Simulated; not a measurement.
# A breaking trace: 1-atom Cu bridge, between Cu (111) faces with pyramids, part 4 of 7

When does the contact break, and what does it conduct before?

DFT PBE, plane waves, PAW; relaxation of a junction, electrodes held but for their tips (the session's first sound run).

So far, conductance of the junction (G₀): step 3 (transmission, displacement 0 Å) 0.774; step 5 (displacement 0.3 Å) 0.775; step 7 (displacement 0.6 Å) 0.776.

### Step 8. Relaxing the junction, displacement 0.9 Å

This step: DFT PBE, plane waves, PAW; relaxation of a junction, electrodes held but for their tips.

The electrodes are moved to a displacement of 0.9 Å, starting from the last relaxed geometry, with the added length put in thirds behind each tip atom and into one gap between the tips; the free atoms then relax.

The cell differs from the one that the last finished run ended in (c 23.789 → 24.089 Å).

input.yaml reads:

```yaml
crystal:
  lattice:
    - [7.7003928471, 0.0, 0.0]
    - [3.8501964236, 6.6687358247, 0.0]
    - [0.0, 0.0, 24.0888595959]
  atoms:
    - { symbol: Cu, position: [0.722222222, 0.722222222, 0.0] }
    - { symbol: Cu, position: [0.722222222, 0.055555556, 0.0] }
    - { symbol: Cu, position: [0.722222222, 0.388888889, 0.0] }
    - { symbol: Cu, position: [0.055555556, 0.722222222, 0.0] }
    - { symbol: Cu, position: [0.055555556, 0.055555556, 0.0] }
    - { symbol: Cu, position: [0.055555555, 0.388888889, 0.0] }
    - { symbol: Cu, position: [0.388888889, 0.722222222, 0.0] }
    - { symbol: Cu, position: [0.388888889, 0.055555556, 0.0] }
    - { symbol: Cu, position: [0.388888889, 0.388888889, 0.0] }
    - { symbol: Cu, position: [0.833333333, 0.833333333, 0.087002104] }
    - { symbol: Cu, position: [0.833333333, 0.166666667, 0.087002104] }
    - { symbol: Cu, position: [0.833333333, 0.5, 0.087002104] }
    - { symbol: Cu, position: [0.166666667, 0.833333333, 0.087002104] }
    - { symbol: Cu, position: [0.166666667, 0.166666667, 0.087002104] }
    - { symbol: Cu, position: [0.166666667, 0.5, 0.087002104] }
    - { symbol: Cu, position: [0.5, 0.833333333, 0.087002104] }
    - { symbol: Cu, position: [0.5, 0.166666667, 0.087002104] }
    - { symbol: Cu, position: [0.5, 0.5, 0.087002104] }
    - { symbol: Cu, position: [0.944444444, 0.944444444, 0.174004208] }
    - { symbol: Cu, position: [0.944444444, 0.277777778, 0.174004208] }
    - { symbol: Cu, position: [0.944444444, 0.611111111, 0.174004208] }
    - { symbol: Cu, position: [0.277777778, 0.944444444, 0.174004208] }
    - { symbol: Cu, position: [0.277777778, 0.277777778, 0.174004208] }
    - { symbol: Cu, position: [0.277777778, 0.611111111, 0.174004208] }
    - { symbol: Cu, position: [0.611111112, 0.944444444, 0.174004208] }
    - { symbol: Cu, position: [0.611111111, 0.277777778, 0.174004208] }
    - { symbol: Cu, position: [0.611111111, 0.611111111, 0.174004208] }
    - { symbol: Cu, position: [0.393330395, 0.393299381, 0.257699321] }
    - { symbol: Cu, position: [0.713421409, 0.393295349, 0.257698821] }
    - { symbol: Cu, position: [0.393327337, 0.713388221, 0.257699334] }
    - { symbol: Cu, position: [0.500048515, 0.500005938, 0.348302897] }
    - { symbol: Cu, position: [0.500186857, 0.499998415, 0.454274551] }
    - { symbol: Cu, position: [0.500063029, 0.499991234, 0.564659377] }
    - { symbol: Cu, position: [0.606701997, 0.606686363, 0.655287445] }
    - { symbol: Cu, position: [0.286651941, 0.606683045, 0.655287293] }
    - { symbol: Cu, position: [0.606701631, 0.286630625, 0.655287624] }
    - { symbol: Cu, position: [0.388888889, 0.388888889, 0.738993686] }
    - { symbol: Cu, position: [0.388888889, 0.722222222, 0.738993686] }
    - { symbol: Cu, position: [0.388888889, 0.055555556, 0.738993686] }
    - { symbol: Cu, position: [0.722222222, 0.388888889, 0.738993686] }
    - { symbol: Cu, position: [0.722222222, 0.722222222, 0.738993686] }
    - { symbol: Cu, position: [0.722222222, 0.055555556, 0.738993686] }
    - { symbol: Cu, position: [0.055555555, 0.388888889, 0.738993686] }
    - { symbol: Cu, position: [0.055555556, 0.722222222, 0.738993686] }
    - { symbol: Cu, position: [0.055555556, 0.055555556, 0.738993686] }
    - { symbol: Cu, position: [0.5, 0.5, 0.825995792] }
    - { symbol: Cu, position: [0.5, 0.833333333, 0.825995792] }
    - { symbol: Cu, position: [0.5, 0.166666667, 0.825995792] }
    - { symbol: Cu, position: [0.833333333, 0.5, 0.825995792] }
    - { symbol: Cu, position: [0.833333333, 0.833333333, 0.825995792] }
    - { symbol: Cu, position: [0.833333333, 0.166666667, 0.825995792] }
    - { symbol: Cu, position: [0.166666667, 0.5, 0.825995792] }
    - { symbol: Cu, position: [0.166666667, 0.833333333, 0.825995792] }
    - { symbol: Cu, position: [0.166666667, 0.166666667, 0.825995792] }
    - { symbol: Cu, position: [0.611111111, 0.611111111, 0.912997896] }
    - { symbol: Cu, position: [0.611111112, 0.944444444, 0.912997896] }
    - { symbol: Cu, position: [0.611111111, 0.277777778, 0.912997896] }
    - { symbol: Cu, position: [0.944444444, 0.611111111, 0.912997896] }
    - { symbol: Cu, position: [0.944444444, 0.944444444, 0.912997896] }
    - { symbol: Cu, position: [0.944444444, 0.277777778, 0.912997896] }
    - { symbol: Cu, position: [0.277777778, 0.611111111, 0.912997896] }
    - { symbol: Cu, position: [0.277777778, 0.944444444, 0.912997896] }
    - { symbol: Cu, position: [0.277777778, 0.277777778, 0.912997896] }
kpoints:
  mp_grid: { grid: [2, 2, 1] }
scf:
  occupations: { method: fermi_dirac, width: 0.1 }
hamiltonian:
  xc: pbe
relax:
  constraints:
    - { sites: [0, 1, 2, 3, 4, 5, 6, 7, 8, 9, 10, 11, 12, 13, 14, 15, 16, 17, 18, 19, 20, 21, 22, 23, 24, 25, 26, 36, 37, 38, 39, 40, 41, 42, 43, 44, 45, 46, 47, 48, 49, 50, 51, 52, 53, 54, 55, 56, 57, 58, 59, 60, 61, 62] }
  f_tol: 0.05
  max_steps: 45
```

Started as:

```console
dft run input.yaml --threads 16 --pin off --max-ram 61440MiB --backend cuda --events-out ev --progress --plain --runs-dir out --max-vram 78GiB
```

Numbers of over 12 decimals in the logs are rounded to 6 here.

Log:

```text
[...]
Crystal: 63 atoms, lattice volume = 1237.008 Å³
Basis set: ecut = 420 eV, 24135 PW (Γ), exchange–correlation on 108×108×324 points (8 copies of the dense FFT grid, shifted against one another)
Bands: 719, of which v1, the nominal top of the filled ones, is band 599 counted from 1 (598 counted from 0)
Symmetry: 1 space group operations
[...]
k-points: 4
[...]
- { symbol: Cu, position: [0.722222, 0.388888889, 0.0] }
    - { symbol: Cu, position: [0.055556, 0.722222222, 0.0] }
    - { symbol: Cu, position: [0.055556, 0.055555556, 0.0] }
    - { symbol: Cu, position: [0.055556, 0.388888889, 0.0] }
    - { symbol: Cu, position: [0.388889, 0.722222222, 0.0] }
    - { symbol: Cu, position: [0.388888889, 0.055555556, 0.0] }
[...]
- { symbol: Cu, position: [0.944444, 0.277777778, 0.912998] }
    - { symbol: Cu, position: [0.277778, 0.611111111, 0.912998] }
    - { symbol: Cu, position: [0.277778, 0.944444444, 0.912998] }
    - { symbol: Cu, position: [0.277778, 0.277777778, 0.912998] }
[key lines of the parts left out:]
SCF converged after 4 iterations
```

It took 5.1 s on 1 × NVIDIA GB200 with 16 threads of Arm Neoverse V2, shared host; peak memory 1.6 GiB.

Step by step:

```csv
step,energy less that of the first step (eV),largest force component (eV/Å)
1,0.0000,0.3152
2,-0.0133,0.2134
3,-0.0236,0.0098
4,-0.0236,0.0097
```

The atoms that moved most (Å):

```csv
atom,dx,dy,dz,length
Cu31,0.000,0.000,-0.060,0.060
Cu33,0.000,0.000,0.060,0.060
Cu32,-0.001,0.000,0.042,0.042
Cu34,-0.003,-0.002,-0.009,0.010
Cu36,0.000,0.003,-0.009,0.010
Cu29,-0.003,0.002,0.009,0.010
Cu35,0.003,-0.002,-0.009,0.010
Cu30,0.000,-0.003,0.009,0.010
```

The largest force component on a free atom ends at 0.010 eV/Å, under the limit of 0.05. The apex atoms end 5.33 Å apart, and their nearest bridge atoms lie at 2.65 Å (Cu–Cu) and 2.68 Å (Cu–Cu).

### Step 9. Transmission between the leads, displacement 0.9 Å

This step: DFT PBE, plane waves, PAW; transmission of a junction between electrodes.

The transmission is computed for this geometry in the same way.

Edit input.yaml of step 8 so:

```diff
@@ -33,11 +33,11 @@
     - { symbol: Cu, position: [0.611111111, 0.611111111, 0.174004208] }
-    - { symbol: Cu, position: [0.393330395, 0.393299381, 0.257699321] }
-    - { symbol: Cu, position: [0.713421409, 0.393295349, 0.257698821] }
-    - { symbol: Cu, position: [0.393327337, 0.713388221, 0.257699334] }
-    - { symbol: Cu, position: [0.500048515, 0.500005938, 0.348302897] }
-    - { symbol: Cu, position: [0.500186857, 0.499998415, 0.454274551] }
-    - { symbol: Cu, position: [0.500063029, 0.499991234, 0.564659377] }
-    - { symbol: Cu, position: [0.606701997, 0.606686363, 0.655287445] }
-    - { symbol: Cu, position: [0.286651941, 0.606683045, 0.655287293] }
-    - { symbol: Cu, position: [0.606701631, 0.286630625, 0.655287624] }
+    - { symbol: Cu, position: [0.3935667148, 0.393565278, 0.2580884008] }
+    - { symbol: Cu, position: [0.7128711483, 0.3935667296, 0.258087952] }
+    - { symbol: Cu, position: [0.3935677199, 0.7128706127, 0.2580885171] }
+    - { symbol: Cu, position: [0.5000135292, 0.4999977478, 0.3458257668] }
+    - { symbol: Cu, position: [0.5000390821, 0.4999990172, 0.4560261183] }
+    - { symbol: Cu, position: [0.5000114339, 0.5000009295, 0.5671332988] }
+    - { symbol: Cu, position: [0.6064284328, 0.6064223356, 0.6548941438] }
+    - { symbol: Cu, position: [0.2871562921, 0.6064238985, 0.654894383] }
+    - { symbol: Cu, position: [0.6064288985, 0.2871523781, 0.6548941327] }
     - { symbol: Cu, position: [0.388888889, 0.388888889, 0.738993686] }
@@ -70,3 +70,3 @@
 kpoints:
-  mp_grid: { grid: [2, 2, 1] }
+  mp_grid: { grid: [4, 4, 1] }
 scf:
@@ -75,6 +75,10 @@
   xc: pbe
-relax:
-  constraints:
-    - { sites: [0, 1, 2, 3, 4, 5, 6, 7, 8, 9, 10, 11, 12, 13, 14, 15, 16, 17, 18, 19, 20, 21, 22, 23, 24, 25, 26, 36, 37, 38, 39, 40, 41, 42, 43, 44, 45, 46, 47, 48, 49, 50, 51, 52, 53, 54, 55, 56, 57, 58, 59, 60, 61, 62] }
-  f_tol: 0.05
-  max_steps: 45
+output:
+  transmission:
+    leads: [[54, 0]]
+    e_range: [-0.42, 0.42]
+    de: 0.035
+    kmesh: [4, 4]
+  write_potential: true
+  write_density: true
+  volumetric_format: npy
```

Log:

```text
Warning: at least one further symmetry operation maps every atom of the structure, as the run holds it, onto an atom to within 3.58e-5 (fractional), and is not used: no operation is sought that the atoms, as the run holds them, miss by more than 2.00e-5, twice crystal.symmetry.tolerance (1.0e-5). The run uses 1 unitary operations. The run imposes no operation that its atoms and lattice do not hold. Figures that only  [...]
[...]
Crystal: 63 atoms, lattice volume = 1237.008 Å³
[...]
transmission: 154 of 310 steps passed
[...]
SCF converged after 21 iterations
[...]
--- Transmission ---
  basis      : 451 plane waves across, 31 finite elements along
  points     : 10, standing for a mesh of 4 x 4
  on the GPU : 10 of these points
[...]
filled         : 17.9 meV over the level at which it is neutral
    channels       : 7.312500e0 a spin
[...]
junction   : crystal 0 to crystal 0, -0.35 to 21.64 Å
    transmission   : 7.743719e-1 a spin
[...]
resistance     : 7.6199e-3 Ω µm² beyond half of each lead's own
```

It took 84 s on 1 × NVIDIA GB200 with 16 threads; peak memory 5 GiB.

Table of transmission, one spin by energy, zero at the Fermi level:

energy (eV), transmission, one spin and a bar from the least value:
```
   -0.420      0.930 ###########################
   -0.385      0.947 #############################
   -0.350      0.943 ############################
   -0.315      0.936 ###########################
   -0.280      0.929 ###########################
   -0.245      0.921 ##########################
   -0.210      0.921 ##########################
   -0.175      0.908 #########################
   -0.140      0.857 ###################
   -0.105      0.665 
   -0.070      0.687 ##
   -0.035      0.725 ######
    0.000      0.774 ###########
    0.035      0.825 ################
    0.070      0.873 #####################
    0.105      0.915 #########################
    0.140      0.949 #############################
    0.175      0.962 ##############################
    0.210      0.958 ##############################
    0.245      0.944 ############################
    0.280      0.924 ##########################
    0.315      0.897 ########################
    0.350      0.881 ######################
    0.385      0.861 ####################
    0.420      0.844 ##################
```

The conductance is 0.777 G₀. The conductance is 1.0 times that of the last run that gave one. The lead's Hamiltonian steps by 33.1 meV, which the program calls too much for a lead. The largest term of the program's error estimate is 43 %, from the k-mesh.

### Step 10. Relaxation of the scattering region, displacement 1.2 Å

This step: DFT PBE, plane waves, PAW; relaxation of a junction, electrodes held but for their tips.

The electrodes are moved to a displacement of 1.2 Å, starting from the last relaxed geometry, with the added length put in thirds behind each tip atom and into one gap between the tips; the free atoms then relax.

The cell differs from the one that the last finished run ended in (c 24.089 → 24.389 Å).

input.yaml reads:

```yaml
crystal:
  lattice:
    - [7.7003928471, 0.0, 0.0]
    - [3.8501964236, 6.6687358247, 0.0]
    - [0.0, 0.0, 24.3888595959]
  atoms:
    - { symbol: Cu, position: [0.722222222, 0.722222222, 0.0] }
    - { symbol: Cu, position: [0.722222222, 0.055555556, 0.0] }
    - { symbol: Cu, position: [0.722222222, 0.388888889, 0.0] }
    - { symbol: Cu, position: [0.055555556, 0.722222222, 0.0] }
    - { symbol: Cu, position: [0.055555556, 0.055555556, 0.0] }
    - { symbol: Cu, position: [0.055555555, 0.388888889, 0.0] }
    - { symbol: Cu, position: [0.388888889, 0.722222222, 0.0] }
    - { symbol: Cu, position: [0.388888889, 0.055555556, 0.0] }
    - { symbol: Cu, position: [0.388888889, 0.388888889, 0.0] }
    - { symbol: Cu, position: [0.833333333, 0.833333333, 0.085931917] }
    - { symbol: Cu, position: [0.833333333, 0.166666667, 0.085931917] }
    - { symbol: Cu, position: [0.833333333, 0.5, 0.085931917] }
    - { symbol: Cu, position: [0.166666667, 0.833333333, 0.085931917] }
    - { symbol: Cu, position: [0.166666667, 0.166666667, 0.085931917] }
    - { symbol: Cu, position: [0.166666667, 0.5, 0.085931917] }
    - { symbol: Cu, position: [0.5, 0.833333333, 0.085931917] }
    - { symbol: Cu, position: [0.5, 0.166666667, 0.085931917] }
    - { symbol: Cu, position: [0.5, 0.5, 0.085931917] }
    - { symbol: Cu, position: [0.944444444, 0.944444444, 0.171863835] }
    - { symbol: Cu, position: [0.944444444, 0.277777778, 0.171863835] }
    - { symbol: Cu, position: [0.944444444, 0.611111111, 0.171863835] }
    - { symbol: Cu, position: [0.277777778, 0.944444444, 0.171863835] }
    - { symbol: Cu, position: [0.277777778, 0.277777778, 0.171863835] }
    - { symbol: Cu, position: [0.277777778, 0.611111111, 0.171863835] }
    - { symbol: Cu, position: [0.611111112, 0.944444444, 0.171863835] }
    - { symbol: Cu, position: [0.611111111, 0.277777778, 0.171863835] }
    - { symbol: Cu, position: [0.611111111, 0.611111111, 0.171863835] }
    - { symbol: Cu, position: [0.393566715, 0.393565278, 0.254913733] }
    - { symbol: Cu, position: [0.712871148, 0.39356673, 0.25491329] }
    - { symbol: Cu, position: [0.39356772, 0.712870613, 0.254913848] }
    - { symbol: Cu, position: [0.500013529, 0.499997748, 0.345672101] }
    - { symbol: Cu, position: [0.500039082, 0.499999017, 0.454516911] }
    - { symbol: Cu, position: [0.500011434, 0.50000093, 0.568357629] }
    - { symbol: Cu, position: [0.606428433, 0.606422336, 0.659139187] }
    - { symbol: Cu, position: [0.287156292, 0.606423898, 0.659139423] }
    - { symbol: Cu, position: [0.606428899, 0.287152378, 0.659139176] }
    - { symbol: Cu, position: [0.388888889, 0.388888889, 0.742204246] }
    - { symbol: Cu, position: [0.388888889, 0.722222222, 0.742204246] }
    - { symbol: Cu, position: [0.388888889, 0.055555556, 0.742204246] }
    - { symbol: Cu, position: [0.722222222, 0.388888889, 0.742204246] }
    - { symbol: Cu, position: [0.722222222, 0.722222222, 0.742204246] }
    - { symbol: Cu, position: [0.722222222, 0.055555556, 0.742204246] }
    - { symbol: Cu, position: [0.055555555, 0.388888889, 0.742204246] }
    - { symbol: Cu, position: [0.055555556, 0.722222222, 0.742204246] }
    - { symbol: Cu, position: [0.055555556, 0.055555556, 0.742204246] }
    - { symbol: Cu, position: [0.5, 0.5, 0.828136165] }
    - { symbol: Cu, position: [0.5, 0.833333333, 0.828136165] }
    - { symbol: Cu, position: [0.5, 0.166666667, 0.828136165] }
    - { symbol: Cu, position: [0.833333333, 0.5, 0.828136165] }
    - { symbol: Cu, position: [0.833333333, 0.833333333, 0.828136165] }
    - { symbol: Cu, position: [0.833333333, 0.166666667, 0.828136165] }
    - { symbol: Cu, position: [0.166666667, 0.5, 0.828136165] }
    - { symbol: Cu, position: [0.166666667, 0.833333333, 0.828136165] }
    - { symbol: Cu, position: [0.166666667, 0.166666667, 0.828136165] }
    - { symbol: Cu, position: [0.611111111, 0.611111111, 0.914068083] }
    - { symbol: Cu, position: [0.611111112, 0.944444444, 0.914068083] }
    - { symbol: Cu, position: [0.611111111, 0.277777778, 0.914068083] }
    - { symbol: Cu, position: [0.944444444, 0.611111111, 0.914068083] }
    - { symbol: Cu, position: [0.944444444, 0.944444444, 0.914068083] }
    - { symbol: Cu, position: [0.944444444, 0.277777778, 0.914068083] }
    - { symbol: Cu, position: [0.277777778, 0.611111111, 0.914068083] }
    - { symbol: Cu, position: [0.277777778, 0.944444444, 0.914068083] }
    - { symbol: Cu, position: [0.277777778, 0.277777778, 0.914068083] }
kpoints:
  mp_grid: { grid: [2, 2, 1] }
scf:
  occupations: { method: fermi_dirac, width: 0.1 }
hamiltonian:
  xc: pbe
relax:
  constraints:
    - { sites: [0, 1, 2, 3, 4, 5, 6, 7, 8, 9, 10, 11, 12, 13, 14, 15, 16, 17, 18, 19, 20, 21, 22, 23, 24, 25, 26, 36, 37, 38, 39, 40, 41, 42, 43, 44, 45, 46, 47, 48, 49, 50, 51, 52, 53, 54, 55, 56, 57, 58, 59, 60, 61, 62] }
  f_tol: 0.05
  max_steps: 45
```

Log:

```text
[...]
Crystal: 63 atoms, lattice volume = 1252.414 Å³
Basis set: ecut = 420 eV, 24471 PW (Γ), exchange–correlation on 108×108×360 points (8 copies of the dense FFT grid, shifted against one another)
Bands: 719, of which v1, the nominal top of the filled ones, is band 599 counted from 1 (598 counted from 0)
Symmetry: 1 space group operations
[...]
k-points: 4
[...]
- { symbol: Cu, position: [0.722222, 0.388888889, 0.0] }
    - { symbol: Cu, position: [0.055556, 0.722222222, 0.0] }
    - { symbol: Cu, position: [0.055556, 0.055555556, 0.0] }
    - { symbol: Cu, position: [0.055556, 0.388888889, 0.0] }
    - { symbol: Cu, position: [0.388889, 0.722222222, 0.0] }
    - { symbol: Cu, position: [0.388888889, 0.055555556, 0.0] }
[...]
- { symbol: Cu, position: [0.944444, 0.277777778, 0.914068] }
    - { symbol: Cu, position: [0.277778, 0.611111111, 0.914068] }
    - { symbol: Cu, position: [0.277778, 0.944444444, 0.914068] }
    - { symbol: Cu, position: [0.277778, 0.277777778, 0.914068] }
[key lines of the parts left out:]
SCF converged after 5 iterations
```

The job ended after 10 s (1 × NVIDIA GB200 with 16 threads; peak memory 1.6 GiB).

The largest force component on a free atom ends at 0.001 eV/Å, under the limit of 0.05. The apex atoms end 5.94 Å apart, and their nearest bridge atoms lie at 2.34 Å (Cu–Cu) and 3.59 Å (Cu–Cu).

(Part 4 of 7 ends here.)

[Logs are printed without paths, hosts, clocks, repeated set-up lines and the standing remarks that a program may print on its own settings, such as how far it seeks lower states.]

[Hosts, paths, dates, database ids (printed as entryN), source tags and the programs' standing remarks are cut or masked in the printed files.]
